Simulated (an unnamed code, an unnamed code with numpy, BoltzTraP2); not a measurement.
# Band extrema and thermoelectric coefficients of TlCuI2 (invented, started as CuAu-ordered zincblende), part 4 of 4

How do electrons and holes move in TlCuI2 (invented, started as CuAu-ordered zincblende)? Find the band edges, their curvature and the transport coefficients against doping.

unnamed code; DFT PBE, scalar-relativistic, plane waves, PAW.

So far, gap on the ground-state mesh (eV): step 2 (a first look on a coarse mesh) 0.156; step 4 (relaxation) 0.950; step 5 (tight relaxation) 0.957; step 6 (band mesh and path) 0.957; step 7 (effective masses) 0.957.

## Step 9: BoltzTraP2 (continued)

Resolved: 1.6 or more steps of the interpolation mesh to the thermal or Fermi wavevector, and some 400 points in the thermal shell; interpolated between the rows of .condtens and .halltens to the stated doping; y agrees with x. Transport, by row:

| T (K) | doping (cm^-3, + holes) | mu - E_VBM (eV) | S x (uV/K) | S z (uV/K) | sigma/tau x (1/(Ω m s)) | sigma/tau z (1/(Ω m s)) | kappa_e/tau x (W/(m K s)) | kappa_e/tau z (W/(m K s)) | R_H xyz, B along z (cm³/C) | resolved by the mesh |
| --- | --- | --- | --- | --- | --- | --- | --- | --- | --- | --- |
| 300 | -1.00e21 | 1.392 | -29.5 | -25.3 | 3.82e19 | 5.38e19 | 2.89e14 | 3.93e14 | -0.00566 | yes |
| 300 | -3.00e20 | 1.178 | -46.6 | -47.6 | 1.44e19 | 2.22e19 | 1.00e14 | 1.55e14 | -0.02 | no |
| 300 | -1.00e20 | 1.066 | -91.2 | -92.1 | 5.30e18 | 8.36e18 | 3.41e13 | 5.35e13 | -0.0609 | no |
| 300 | -3.00e19 | 0.996 | -164.4 | -162.4 | 1.60e18 | 2.54e18 | 9.97e12 | 1.61e13 | -0.212 | no |
| 300 | -1.00e19 | 0.9546 | -246.7 | -242.3 | 5.36e17 | 8.66e17 | 3.19e12 | 5.22e12 | -0.644 | yes |
| 300 | -1.00e18 | 0.8887 | -439.7 | -433.6 | 5.35e16 | 8.76e16 | 3.09e11 | 5.13e11 | -6.5 | yes |
| 300 | 1.00e18 | 0.1038 | 555.2 | 523.1 | 1.34e16 | 5.71e16 | 7.22e10 | 2.56e11 | 6.29 | yes |
| 300 | 1.00e19 | 0.0423 | 356.3 | 325.3 | 1.36e17 | 5.70e17 | 7.45e11 | 2.59e12 | 0.623 | yes |
| 300 | 3.00e19 | 0.0094 | 261.2 | 232.2 | 4.20e17 | 1.69e18 | 2.37e12 | 7.92e12 | 0.205 | yes |
| 300 | 1.00e20 | -0.037 | 161.7 | 135 | 1.48e18 | 5.41e18 | 9.15e12 | 2.76e13 | 0.0612 | yes |
| 300 | 3.00e20 | -0.1083 | 92.8 | 61.1 | 4.82e18 | 1.40e19 | 3.28e13 | 7.92e13 | 0.0205 | yes |
| 300 | 1.00e21 | -0.2395 | 56.1 | -8.5 | 1.60e19 | 2.25e19 | 1.27e14 | 1.28e14 | 0.00589 | yes |
| 600 | -1.00e21 | 1.371 | -60 | -45.9 | 3.72e19 | 5.13e19 | 5.69e14 | 7.09e14 | -0.00575 | yes |
| 600 | -3.00e20 | 1.165 | -92.7 | -87.5 | 1.38e19 | 2.12e19 | 1.84e14 | 2.67e14 | -0.0201 | yes |
| 600 | -1.00e20 | 1.044 | -157.5 | -154.5 | 5.02e18 | 7.86e18 | 6.04e13 | 9.04e13 | -0.0612 | yes |
| 600 | -3.00e19 | 0.9538 | -248 | -245.2 | 1.54e18 | 2.44e18 | 1.77e13 | 2.71e13 | -0.207 | yes |
| 600 | -1.00e19 | 0.8885 | -338.3 | -335.2 | 5.18e17 | 8.20e17 | 5.86e12 | 9.01e12 | -0.624 | yes |
| 600 | -1.00e18 | 0.7655 | -534.6 | -531.2 | 5.19e16 | 8.24e16 | 5.83e11 | 9.05e11 | -6.26 | yes |
| 600 | 1.00e18 | 0.2542 | 644 | 587.3 | 1.50e16 | 4.65e16 | 2.07e11 | 3.14e11 | 6.14 | yes |
| 600 | 1.00e19 | 0.1337 | 446.5 | 389.3 | 1.51e17 | 4.62e17 | 2.03e12 | 3.05e12 | 0.614 | yes |
| 600 | 3.00e19 | 0.0739 | 352.9 | 295 | 4.55e17 | 1.37e18 | 6.18e12 | 9.10e12 | 0.204 | yes |
| 600 | 1.00e20 | 0.0011 | 253.7 | 192.9 | 1.54e18 | 4.32e18 | 2.16e13 | 2.96e13 | 0.0612 | yes |
| 600 | 3.00e20 | -0.0834 | 174.5 | 103 | 4.73e18 | 1.10e19 | 7.06e13 | 7.93e13 | 0.0203 | yes |
| 600 | 1.00e21 | -0.2098 | 121.5 | 13.1 | 1.52e19 | 1.90e19 | 2.42e14 | 1.58e14 | 0.00606 | yes |
| 900 | -1.00e21 | 1.342 | -92.2 | -67 | 3.54e19 | 4.72e19 | 7.89e14 | 8.36e14 | -0.00587 | yes |
| 900 | -3.00e20 | 1.138 | -137.4 | -125.1 | 1.30e19 | 1.94e19 | 2.63e14 | 3.31e14 | -0.0202 | yes |
| 900 | -1.00e20 | 1.004 | -209.9 | -201.3 | 4.69e18 | 7.18e18 | 8.68e13 | 1.15e14 | -0.0614 | yes |
| 900 | -3.00e19 | 0.8901 | -304.9 | -297.3 | 1.45e18 | 2.23e18 | 2.58e13 | 3.50e13 | -0.206 | yes |
| 900 | -1.00e19 | 0.7988 | -396.5 | -389 | 4.86e17 | 7.53e17 | 8.83e12 | 1.22e13 | -0.619 | yes |
| 900 | -1.00e18 | 0.6238 | -550.3 | -532.2 | 5.43e16 | 8.50e16 | 3.58e12 | 6.24e12 | -5.39 | yes |
| 900 | 1.00e18 | 0.4276 | 399.8 | 398.3 | 2.05e16 | 4.20e16 | 7.39e12 | 1.04e13 | 0.492 | yes |
| 900 | 1.00e19 | 0.2546 | 518.3 | 426.4 | 1.50e17 | 3.24e17 | 4.18e12 | 3.72e12 | 0.602 | yes |
| 900 | 3.00e19 | 0.1675 | 428.9 | 334.8 | 4.49e17 | 9.55e17 | 9.99e12 | 7.63e12 | 0.204 | yes |
| 900 | 1.00e20 | 0.0676 | 329.4 | 232.3 | 1.50e18 | 3.01e18 | 3.25e13 | 2.34e13 | 0.0612 | yes |
| 900 | 3.00e20 | -0.0344 | 245.6 | 140.5 | 4.48e18 | 7.70e18 | 9.69e13 | 6.39e13 | 0.0204 | yes |
| 900 | 1.00e21 | -0.17 | 172.6 | 47.5 | 1.43e19 | 1.51e19 | 2.93e14 | 1.62e14 | 0.00611 | yes |

Where its mesh resolves the carriers it lies within 3 µV/K of the own sums, in the mean over directions.

## Step 10: Transport again, with the gap or the interpolation changed

Another number of star functions tests whether the interpolation has settled.

This step: DFT PBE, scalar-relativistic, plane waves, PAW (unnamed code with numpy post-processing).

This step gave:

```yaml
electron_density_of_states_mass_at_300_k: 0.668 m_e, all valleys; rough where light
```

Mean of the diagonal. The Seebeck coefficient by n-type doping:

| n-type doping (cm^-3) | 300 K (μV/K) | 600 K (μV/K) | 900 K (μV/K) |
| --- | --- | --- | --- |
| 1.0e17 | -637 | -726 | -383 |
| 1.0e18 | -440 | -532 | -544 |
| 3.0e18 | -346 | -438 | -490 |
| 1.0e19 | -246 | -336 | -393 |
| 3.0e19 | - | -246 | -302 |
| 1.0e20 | -88.9 | -156 | -207 |
| 3.0e20 | -46.8 | -91.5 | -134 |
| 1.0e21 | -25.5 | -55 | -83.8 |

Mean of the diagonal. The Seebeck coefficient by p-type doping:

| p-type doping (cm^-3) | 300 K (μV/K) | 600 K (μV/K) | 900 K (μV/K) |
| --- | --- | --- | --- |
| 1.0e17 | 743 | 794 | -229 |
| 1.0e18 | 545 | 625 | 400 |
| 3.0e18 | 450 | 531 | 551 |
| 1.0e19 | 346 | 427 | 488 |
| 3.0e19 | 253 | 334 | 398 |
| 1.0e20 | 154 | 233 | 297 |
| 3.0e20 | 80.4 | 150 | 211 |
| 1.0e21 | 35.7 | 86 | 131 |

The hot, lightly doped rows show conduction by both carriers. Its onset is set by the gap, which a semilocal level does not get right.

Settings: bands on 14×14×8 points, 501 star functions (2 a point), sums on 60×60×33; no shift of the gap.

For p-type 1e18 cm⁻³ at 900 K the Seebeck coefficient goes from 400 to 400 µV/K.

## Step 11: Summary of results

| Item | Value |
| --- | --- |
| gap | 0.957 eV, indirect |
| valence-band maximum | Z |
| conduction-band minimum | R |
| electron masses (mₑ) | 0.295, 0.472, 0.474 |
| electron valleys | 2 |
| hole masses (mₑ) | 0.36, 60.9, 60.9 |
| Seebeck coefficient at 300 K, n-type 1e19 cm⁻³ (x, y, z) | -247, -247, -246 µV/K |
| Seebeck coefficient at 300 K, p-type 1e19 cm⁻³ (x, y, z) | 357, 357, 324 µV/K |

What this shows: TlCuI2 (invented, started as CuAu-ordered zincblende) has an indirect gap of 0.96 eV at this level, from Z to R, with conductivity masses of 0.39 mₑ (from the curvature) for electrons and 1.1 mₑ for holes. The conduction valley is anisotropic: its heaviest mass is 1.6 times its lightest. At 1e20 cm⁻³ and 300 K the power factor over τ is larger for holes, by a factor of 1.2; equal relaxation times are assumed, which favours heavy bands. At low doping and high temperature, carriers excited across this gap cut the Seebeck coefficient and raise the Lorenz number. BoltzTraP2 and the finer own interpolation differ by 0 µV/K in the median over 33 shared points, 3 at most. Between 1e17 and 1e18 cm⁻³ the Seebeck coefficient of holes falls by 198 µV/K, the (k/e) ln 10 = 198 µV/K a decade of a non-degenerate gas. At 300 K and 1e18 cm⁻³ the holes give a Lorenz number of 1.58e-8 V²/K², against 1.86e-8 for one parabolic band: bands that are flat along one direction or narrow against kT pull it down (1.49e-8 in two dimensions). Semilocal functionals usually give gaps that are too small, and light masses that are too light along with them. Spin–orbit coupling is left out, which can shift and split bands of the heavier elements. The structure was built on a prototype and is not known to exist; its stability against other structures was not tested.

Measured cost of this study's runs, whether or not they are used above (TlCuI2, 4 atoms), all on 2 threads of Arm Neoverse V2, shared host:

| program | run | level | k-mesh | cutoff | dense mesh | runs | wall time |
| --- | --- | --- | --- | --- | --- | --- | --- |
| unnamed code | SCF | PBE | 4×4×4 | 420 eV | – | 1 | 3.7 s |
| unnamed code | cell relaxation | PBE | 4×4×4 to 6×6×4 | 420 eV | – | 3 | 27 to 47 s each |
| unnamed code | SCF, dense-mesh levels and bands, from a saved state | PBE | 6×6×4 | 420 eV | 14×14×8 | 1 | 58 s |
| unnamed code | SCF and states at listed k-points, from a saved state | PBE | 6×6×4 | 420 eV | – | 1 | 71 s |
| BoltzTraP2 | BoltzTraP2 interpolation and integration | PBE | – | – | 14×14×8 | 1 | 5.1 s |
| unnamed code | relaxation of atoms and states at listed k-points | PBE | 6×6×4 | 420 eV | – | 6 | 18 to 53 s each |
| unnamed code | SCF (altered settings) | PBE | 6×6×4 | 420 eV | – | 1 | 8.7 s |
| unnamed code | DFPT phonons | PBE | 6×6×4 | 420 eV | – | 1 | 4.4 min |
| unnamed code | SCF | PBE, spin-orbit | 6×6×4 | 420 eV | – | 1 | 71 s |
| unnamed code | SCF, dense-mesh levels and bands, from a saved state | PBE, spin-orbit | 6×6×4 | 420 eV | 12×12×8 | 1 | 5.9 min |
| unnamed code | SCF and states at listed k-points, from a saved state | PBE, spin-orbit | 6×6×4 | 420 eV | – | 3 | 1.8 to 8.2 min each |
| BoltzTraP2 | BoltzTraP2 interpolation and integration | PBE, spin-orbit | – | – | 12×12×8 | 1 | 3.5 s |
| unnamed code | SCF | LDA | 6×6×4 | 420 eV | – | 1 | 9 s |
| unnamed code | SCF, dense-mesh levels and bands, from a saved state | LDA | 6×6×4 | 420 eV | 14×14×8 | 1 | 58 s |
| unnamed code | SCF and states at listed k-points, from a saved state | LDA | 6×6×4 | 420 eV | – | 1 | 71 s |
| BoltzTraP2 | BoltzTraP2 interpolation and integration | LDA | – | – | 14×14×8 | 1 | 3.7 s |

[Launcher and loader lines and one remark on files are left out of these logs.]

[Logs are printed without paths, hosts, clocks, repeated set-up lines and the standing remarks that a program may print on its own settings, such as how far it seeks lower states.]

[Hosts, paths, dates, database ids (printed as entryN), source tags and the programs' standing remarks are cut or masked in the printed files.]
